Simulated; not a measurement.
# Molecular dynamics of twisted fluorographene monolayer on bilayer, 27.80° (156 atoms), part 3 of 3

Aim: follow twisted fluorographene monolayer on bilayer, 27.80° (156 atoms) for a short time with forces from DFT, then look at structure and electrons in the last frame.

Kohn-Sham DFT, RPBE+D4, PAW (set soft_2), plane waves.

The cell: 78 C and 78 F. Only the Γ point is sampled, in a cell whose shortest periodic width is 8 Å.

So far. Step 3 (Dynamics started at 400 K): Over the second half of 100 fs the temperature averages 321 K with swings of 23 K r.m.s. From first frame to last F has the largest mean square displacement, 0.020 Å² at the end; the farthest move is 0.25 Å. The mean temperature of 321 K lies well off the 400 K of the input, so the thermostat hasn't yet brought the run to equilibrium. The run spans 0.10 ps, too short for its means to be equilibrium values.

## 5. Single point at the last frame

The last frame is solved again with fuller output, to read the electronic structure of a thermally displaced geometry.

Contents of input.yaml:

```yaml
crystal:
  lattice:
    - [9.3744, 0.0, 0.0]
    - [-4.6872, 8.11847, 0.0]
    - [0.0, 0.0, 31.44]
  atoms:
    - { symbol: C, position: [0.12281, 0.17428, 0.31074] }
    - { symbol: C, position: [0.16971, 0.04589, 0.29429] }
    - { symbol: F, position: [0.12406, 0.18118, 0.35348] }
    - { symbol: F, position: [0.18251, 0.04836, 0.25129] }
    - { symbol: C, position: [0.18796, 0.47672, 0.31045] }
    - { symbol: C, position: [0.25055, 0.3565, 0.29392] }
    - { symbol: F, position: [0.18757, 0.47221, 0.35339] }
    - { symbol: F, position: [0.25752, 0.36129, 0.25111] }
    - { symbol: C, position: [0.27379, 0.79876, 0.31381] }
    - { symbol: C, position: [0.31854, 0.65824, 0.29705] }
    - { symbol: F, position: [0.27484, 0.79019, 0.35636] }
    - { symbol: F, position: [0.33202, 0.6746, 0.25262] }
    - { symbol: C, position: [0.34981, 0.10074, 0.31462] }
    - { symbol: C, position: [0.39863, 0.96782, 0.29727] }
    - { symbol: F, position: [0.35356, 0.10334, 0.35882] }
    - { symbol: F, position: [0.41928, 0.97184, 0.25412] }
    - { symbol: C, position: [0.43021, 0.40479, 0.31137] }
    - { symbol: C, position: [0.48082, 0.27589, 0.29882] }
    - { symbol: F, position: [0.4295, 0.39663, 0.35638] }
    - { symbol: F, position: [0.48206, 0.26843, 0.25641] }
    - { symbol: C, position: [0.50081, 0.70613, 0.31209] }
    - { symbol: C, position: [0.55348, 0.57791, 0.29689] }
    - { symbol: F, position: [0.50066, 0.71551, 0.35468] }
    - { symbol: F, position: [0.55369, 0.57059, 0.25393] }
    - { symbol: C, position: [0.58641, 0.0162, 0.3121] }
    - { symbol: C, position: [0.63794, 0.89281, 0.29749] }
    - { symbol: F, position: [0.59546, 0.01409, 0.35573] }
    - { symbol: F, position: [0.64436, 0.88523, 0.25385] }
    - { symbol: C, position: [0.659, 0.32352, 0.3136] }
    - { symbol: C, position: [0.71554, 0.19966, 0.29702] }
    - { symbol: F, position: [0.66992, 0.32901, 0.35677] }
    - { symbol: F, position: [0.73008, 0.19683, 0.25362] }
    [... 118 atom lines left out ...]
    - { symbol: F, position: [0.95777, 0.40691, 0.74588] }
    - { symbol: F, position: [0.02635, 0.59211, 0.63958] }
    - { symbol: C, position: [0.89205, 0.64055, 0.70035] }
    - { symbol: C, position: [0.93803, 0.81025, 0.68818] }
    - { symbol: F, position: [0.88511, 0.62495, 0.74596] }
    - { symbol: F, position: [0.93594, 0.82781, 0.6422] }
kpoints:
  mp_grid: { grid: [1, 1, 1] }
hamiltonian:
  xc: rpbe
  dispersion: d4
scf:
  occupations: { method: fixed }
output:
  forces: true
  populations: true
  dos:
    method: { smearing: { sigma: 0.08 } }
    de: 0.1
    projected:
      site_lists:
        C: [C]
        F: [F]
        layer_1: [0, 1, 2, 3, 4, 5, 6, 7, 8, 9, 10, 11, 12, 13, 14, 15, 16, 17, 18, 19, 20, 21, 22, 23, 24, 25, 26, 27, 28, 29, 30, 31, 32, 33, 34, 35, 36, 37, 38, 39, 40, 41, 42, 43, 44, 45, 46, 47, 48, 49, 50, 51]
        layer_2: [52, 53, 54, 55, 56, 57, 58, 59, 60, 61, 62, 63, 64, 65, 66, 67, 68, 69, 70, 71, 72, 73, 74, 75, 76, 77, 78, 79, 80, 81, 82, 83, 84, 85, 86, 87, 88, 89, 90, 91, 92, 93, 94, 95, 96, 97, 98, 99, 100, 101, 102, 103]
        layer_3: [104, 105, 106, 107, 108, 109, 110, 111, 112, 113, 114, 115, 116, 117, 118, 119, 120, 121, 122, 123, 124, 125, 126, 127, 128, 129, 130, 131, 132, 133, 134, 135, 136, 137, 138, 139, 140, 141, 142, 143, 144, 145, 146, 147, 148, 149, 150, 151, 152, 153, 154, 155]
  eigenvalues: true
  write_density: true
  write_potential: true
  volumetric_format: npy
```

Launch:

```sh
$ dft run input.yaml --threads 4 --pin off --max-ram 8192MiB --backend cpu --events-out ev --progress --plain --runs-dir out
```

Numbers of over 12 decimals in the logs are rounded to 6 here.

The program printed:

```text
[...]
Crystal: 156 atoms, lattice volume = 2392.766 Å³
Basis set: ecut = 420 eV, 46761 PW (Γ), exchange–correlation on 128×128×432 points (8 copies of the dense FFT grid, shifted against one another)
Bands: 585, of which v1, the nominal top of the filled ones, is band 429 counted from 1 (428 counted from 0)
Symmetry: 1 space group operations
[...]
k-points: 1
[...]
SCF iter   1: F=—  HF=-82827.874379 eV  |F-HF|=—  |Δ(HF+E_count)|=         —  Δρ=8.82e-3  dr2=8.92e-1  ethr=1.77e-3  ⟨swp⟩=6.0  Hψ=2404  notcnv=0  defer=154
[...]
SCF iter   9: F=-82827.648231 eV  HF=-82827.648231 eV  |F-HF|=1.74e-8  |Δ(HF+E_count)|=   2.03e-7  Δρ=1.40e-6  dr2=3.08e-8  ethr=1.17e-11  ⟨swp⟩=29.0  Hψ=5956  notcnv=0
SCF 1 converged in 9 iterations: F = -82827.648231 eV  dr2 = 3.08e-8
[...]
WARN: The output density's exchange-correlation potential varies sharply where the density is thin. Do not read a vacuum level from v_tot or v_xc, or from such a field of the output density. On a cell that repeats whose density bears no net charge and no dipole along the vacuum's axis use v_es (v_loc + v_h of the components); [...]
SCF converged after 9 iterations
Free energy (F): -82827.648231 eV
[...]
Internal energy: -82827.648231 eV  (E = F + TS)
E sigma→0 (E₀):  -82827.648231 eV
Fermi energy:    -0.432178 eV
[...]
--- Forces (eV/Å), atoms counted from 1 ---
  atom   1  C     -1.58595212     0.70131283    -1.41430037
  atom   2  C      0.80196279     0.97161253     1.74160994
  atom   3  F      0.58761711    -0.29963711     1.03523931
  atom   4  F     -0.15260664    -0.11139895    -0.21021092
  atom   5  C      1.70263580     1.22925363    -0.83166730
  atom   6  C     -0.09493394    -0.81743154     1.05453953
  atom   7  F      0.12057951     0.26069967     1.11029406
  atom   8  F      0.01378926    -0.25679247    -0.64303266
  atom   9  C      0.36029273    -2.91285073    -1.27438684
  atom  10  C      0.66724128     1.65469313    -1.17420409
  atom  11  F     -0.20280252     0.55682842     1.12420597
  atom  12  F     -0.05453297    -0.81472569     0.58402753
  atom  13  C      0.66300726    -0.47703891    -0.56919864
  atom  14  C      2.10237602     1.59555637     1.04068793
[...]
atom 155  F      0.08271067     0.81199121    -1.36111415
  atom 156  F      0.48154910    -1.09421756     1.27359814
  max |Σ_I F_I| component: 4.71e-4 eV/Å
--- Band table (eV) ---
[...]
--- Löwdin populations: 156 sites ---
  site symbol       q [e]
     0      C      3.7118
     1      C      3.7064
     2      F      7.2069
[...]
155      F      7.2460
  spilling = 0.006751 (of n_electrons = 858.000000)
```

Elapsed: 59 s, on 4 threads of Arm Neoverse V2, shared host; peak memory 3.5 GiB.

The program notes that the exchange-correlation potential is rough where the density is thin.

Numbers from this run:

```yaml
free_energy: -82827.6482 eV
free_energy_per_atom: -530.9465 eV/atom
scf_cycles: 9
r_m_s_force_component: 1.013 eV/Å
longest_force: 4.148 eV/Å
fermi_energy: -0.4322 eV
spacing_of_highest_filled_and_lowest_empty_level: 2.578 eV
potential_in_mid_vacuum_over_the_fermi_level: 7.396 eV
potential_4p5_a_over_the_upper_face: 7.396 eV
potential_4p5_a_under_the_lower_face: 7.395 eV
spilling_of_the_projection: 0.006751
```

Length of the force by element:

| element | coordination | atoms | mean length of the force (eV/Å) | spread | least | most |
| --- | --- | --- | --- | --- | --- | --- |
| C | all | 78 | 2.01 | 0.824 | 0.195 | 4.15 |
| F | all | 78 | 1.08 | 0.517 | 0.257 | 3.34 |

Löwdin charges by element (they lack the spilled electrons, 0.037 e an atom on average):

| element | coordination | atoms | mean charge (e) | spread | least | most |
| --- | --- | --- | --- | --- | --- | --- |
| C | all | 78 | 0.294 | 0.0085 | 0.268 | 0.311 |
| F | all | 78 | -0.22 | 0.0151 | -0.256 | -0.185 |

By region:

| region | atoms | mean length of the force (eV/Å) |
| --- | --- | --- |
| layer 1 | 52 | 1.54 |
| layer 2 | 52 | 1.54 |
| layer 3 | 52 | 1.56 |

Density of states as counts of states in windows of 1 eV (from the Fermi level), total and the larger projections:

| from (eV) | to (eV) | total | F p | layer 2 | layer 3 | layer 1 | C p | C s |
| --- | --- | --- | --- | --- | --- | --- | --- | --- |
| -14 | -13 | 28.0 | 2.8 | 11.0 | 11.1 | 5.6 | 10.2 | 12.1 |
| -13 | -12 | 8.4 | 1.0 | 1.0 | 1.1 | 6.3 | 3.1 | 3.5 |
| -12 | -11 | 35.6 | 5.0 | 11.7 | 11.7 | 11.9 | 19.7 | 9.0 |
| -11 | -10 | 0.0 | 0.0 | 0.0 | 0.0 | 0.0 | 0.0 | 0.0 |
| -10 | -9 | 20.4 | 12.0 | 7.8 | 6.7 | 5.6 | 3.6 | 2.3 |
| -9 | -8 | 59.1 | 29.5 | 20.5 | 19.5 | 18.5 | 20.4 | 4.6 |
| -8 | -7 | 87.0 | 40.2 | 27.3 | 28.0 | 30.9 | 41.0 | 1.5 |
| -7 | -6 | 60.8 | 39.1 | 19.7 | 20.5 | 20.3 | 19.3 | 0.6 |
| -6 | -5 | 39.2 | 18.6 | 12.6 | 13.1 | 13.3 | 19.6 | 0.6 |
| -5 | -4 | 99.7 | 85.9 | 33.5 | 31.9 | 33.6 | 10.1 | 2.8 |
| -4 | -3 | 102.0 | 93.4 | 33.7 | 35.0 | 32.7 | 5.9 | 2.0 |
| -3 | -2 | 71.1 | 55.7 | 23.4 | 24.0 | 23.1 | 12.2 | 2.6 |
| -2 | -1 | 36.4 | 23.5 | 11.9 | 11.9 | 12.3 | 12.4 | 0.3 |
| -1 | 0 | 9.8 | 4.2 | 4.0 | 4.0 | 1.8 | 5.5 | 0.0 |
| 0 | 1 | 2.5 | 0.9 | 0.0 | 0.0 | 2.5 | 1.5 | 0.0 |
| 1 | 2 | 0.0 | 0.0 | 0.0 | 0.0 | 0.0 | 0.0 | 0.0 |
| 2 | 3 | 4.0 | 0.9 | 1.8 | 1.9 | 0.1 | 2.4 | 0.1 |
| 3 | 4 | 2.0 | 0.5 | 0.1 | 0.0 | 1.8 | 1.2 | 0.0 |
| 4 | 5 | 23.8 | 5.7 | 9.8 | 9.5 | 3.7 | 15.2 | 0.6 |

The curve was stored every 0.100 eV, coarse against its broadening of 0.08 eV, so these counts are rough.

With fixed occupations the program's Fermi level is the highest filled level; weight inside the gap is the broadening of levels at its edges.

Between -26 and -14 eV lie 197 more states.

The levels nearest the highest filled one (over half full), pooled over k-points and spins:

| level less the highest filled one (eV) | occupation |
| --- | --- |
| -0.509 | 2 |
| -0.439 | 2 |
| -0.352 | 2 |
| -0.275 | 2 |
| -0.0561 | 2 |
| 0 | 2 |
| 2.58 | 0 |
| 2.79 | 0 |
| 3.15 | 0 |
| 4.20 | 0 |
| 4.31 | 0 |
| 4.38 | 0 |

Planar average of the electrostatic potential energy along the normal, with the Fermi level as zero, after a running mean with a triangular window 4 Å wide at its base:

| height (Å) | potential energy (eV) |
| --- | --- |
| 0.0 | 7.40 |
| 0.9 | 7.40 |
| 1.7 | 7.40 |
| 2.6 | 7.40 |
| 3.6 | 7.40 |
| 4.5 | 7.40 |
| 5.4 | 7.36 |
| 6.3 | 6.38 |
| 7.1 | 3.44 |
| 8.0 | -2.17 |
| 8.9 | -7.55 |
| 9.9 | -9.11 |
| 10.8 | -4.70 |
| 11.6 | 1.21 |
| 12.5 | 3.98 |
| 13.4 | 2.54 |
| 14.3 | -3.16 |
| 15.1 | -8.37 |
| 16.2 | -8.90 |
| 17.0 | -3.98 |
| 17.9 | 1.95 |
| 18.8 | 4.02 |
| 19.6 | 1.92 |
| 20.5 | -4.04 |
| 21.4 | -8.94 |
| 22.4 | -8.29 |
| 23.3 | -3.02 |
| 24.2 | 2.90 |
| 25.0 | 6.11 |
| 25.9 | 7.33 |
| 26.8 | 7.39 |
| 27.7 | 7.40 |
| 28.7 | 7.40 |
| 29.5 | 7.40 |
| 30.4 | 7.40 |
| 31.3 | 7.40 |

Valence density in the cb plane at fractional x = 0.174, with atoms of C and F within 0.2 Å of it. It is the smooth field of the valence electrons, not physical close to the nuclei.

Ten steps, logarithmic in the rise over the least value, from '0' (0 e/Å³) to '9' (11 e/Å³), each cell a mean:
```
02454334421121000013432344323442000001124555
00111122221121000025654444211110000122224554
00011112211111000025654454311210000245434543
01232233321110000013433455333431000245434542
02455345432221000001112355445652000133334442
02565445542333100000001345435542000011123554
01344334432332100012222344323321000001113555
00122112221121000035654454311100000001113555
00011111110010000148975555310000000011113454
00000112211110000158985555311100000000012332
00000123433443100036753444211110000000001111
00001135555786300012321222111110000001111221
00001135656997310000111122111110000022223343
00111135555786300001111222111110000134334553
01232234433443100012332344322321000134434553
02454344421111000013433455434542000123223432
02454345432221000012332344334542000011112221
01232245543554200001111233223431000001111221
00111235555786300000111122111110000123322332
00011135545675200000111122211110000367644543
01333345543443100000111234333432001489865553
13676555531111000000011345546874101479755653
15898655531000000000001355558995100245434553
14797555531111000001111345547884100011124554
```
Columns run along c (16.0 Å, from fractional 0.22 to 0.73 of the cell), rows up along b (9.4 Å). Atoms in or near the plane, at fractional coordinates: C at (0.29, 0.05), F at (0.25, 0.05), C at (0.31, 0.48), F at (0.35, 0.47), C at (0.49, 0.61), F at (0.45, 0.60), C at (0.51, 0.07), F at (0.55, 0.05), C at (0.69, 0.12), F at (0.64, 0.12), C at (0.70, 0.71).

Electrostatic potential energy in the cb plane at fractional x = 0.174, with atoms of C and F within 0.2 Å of it. With pseudopotentials it is smooth inside the atoms' cores, unlike the true potential.

Ten even steps from '0' (-41 eV) to '9' (7 eV), each cell a mean:
```
99988877678878999999998720240049999999999999
99855763578999999999998742463369999999999999
99854752478999999998787656788899999999999999
99988876678889999998677436889999999999999999
99999886346746999999888667889999999999999999
99999986336757999999998764576479999999999999
99999887667899999999998720030028999999999999
99855752478999999999998720030018999999999999
99300310058999999999998863475479999999999999
99300320158999999999999887889999999999999999
99744764578999999999999888899999999999999999
99999888888999999999999888889999999999999999
99999988888999999999998877788899999999999999
99999988888999999999888766788789999999999999
99999877778899999999888656788899999999999999
99998876667878999999998777889999999999999999
99999887667867999999998888889999999999999999
99999988778889999999999888889999999999999999
99999988888999999999988877889999999999999999
99999988888999999996236424789999999999999999
99999987667888999982002100589999999999999999
99999985103512699993004100689999999999999999
99999983001200399998677635788999999999999999
99999986214401599999998753574379999999999999
```
Columns run along c (16.0 Å, from fractional 0.41 to 0.92 of the cell; values clipped at the 3rd and 97th percentile), rows up along b (9.4 Å). Atoms in or near the plane, at fractional coordinates: C at (0.49, 0.61), F at (0.45, 0.60), C at (0.51, 0.07), F at (0.55, 0.05), C at (0.69, 0.12), F at (0.64, 0.12), C at (0.70, 0.71), F at (0.74, 0.71).

Mean Löwdin charges: C +0.29, F -0.22 e (they miss 0.68 % of the electrons, so they add up to more than the cell's charge). Charges this small depend on the projection, at times even in sign. The largest share in the top eV of filled states is C p (57 % of the projected weight), and in the lowest eV of empty states C p (63 % of the projected weight). The potential stands 7.40 eV above the highest filled level over the upper face and 7.40 eV under the lower one, a reading of the ionisation potential at this level on the run's k-points.

The surroundings of C153, which bears the longest force, nearest first, numbered as they follow in the input and with coordinates relative to it.

| atom | x | y | z | distance (Å) | bonds | Löwdin charge (e) | Fx | Fy | Fz (eV/Å) |
| --- | --- | --- | --- | --- | --- | --- | --- | --- | --- |
| C153 | 0.00 | 0.00 | 0.00 | 0.00 | 4 | 0.30 | 0.20 | -3.72 | 1.82 |
| F155 | 0.01 | -0.13 | 1.43 | 1.44 | 1 | -0.24 | 0.08 | 0.81 | -1.36 |
| C154 | -0.36 | 1.38 | -0.38 | 1.48 | 4 | 0.29 | -0.06 | 2.57 | -2.76 |
| C150 | 1.45 | -0.48 | -0.48 | 1.60 | 4 | 0.29 | -0.05 | -0.07 | -1.58 |
| C110 | -1.13 | -1.11 | -0.42 | 1.64 | 4 | 0.31 | 3.20 | -1.23 | -0.57 |
| F112 | -1.08 | -1.18 | -1.80 | 2.40 | 1 | -0.21 | -0.64 | 0.42 | 0.06 |
| F156 | -0.47 | 1.52 | -1.83 | 2.42 | 1 | -0.25 | 0.48 | -1.09 | 1.27 |
| F152 | 1.49 | -0.39 | -1.91 | 2.45 | 1 | -0.24 | -0.32 | -0.30 | 1.61 |

The column of bonds counts only the pairs C-C within 1.85 Å, C-F within 1.62 Å; other neighbours, such as metal atoms beside each other in a compound, aren't counted, and periodic images can show an atom twice.

## 6. Summary of results

```json
{
  "mean temperature, second half": "320.7 K",
  "temperature swing, second half": "23.44 K",
  "free energy per atom": "-530.9465 eV/atom",
  "r.m.s. force component": "1.013 eV/Å",
  "gap (highest filled to lowest empty level)": "2.578 eV",
  "potential in mid-vacuum, over the Fermi level": "7.396 eV",
  "wall time of the 3 DFT runs": "39 min"
}
```

Over the second half of 100 fs the temperature averages 321 K with swings of 23 K r.m.s. The mean temperature of 321 K lies well off the 400 K of the input, so the thermostat hasn't yet brought the run to equilibrium. The run spans 0.10 ps, too short for its means to be equilibrium values. Counting bonds as in the table, all C atoms have 4 and all F atoms have 1 bonded neighbour. The highest filled and lowest empty levels differ by 2.58 eV at Γ alone; the mesh holds the band edges only if they fold onto it, so the gap at this level can be narrower or closed, while semilocal functionals tend to narrow gaps against experiment. The potential stands 7.40 eV above the highest filled level over the upper face and 7.40 eV under the lower one, a reading of the ionisation potential at this level on the run's k-points.

[Logs are printed without paths, hosts, clocks, repeated set-up lines and the standing remarks that a program may print on its own settings, such as how far it seeks lower states.]

[Hosts, paths, dates, database ids (printed as entryN), source tags and the programs' standing remarks are cut or masked in the printed files.]
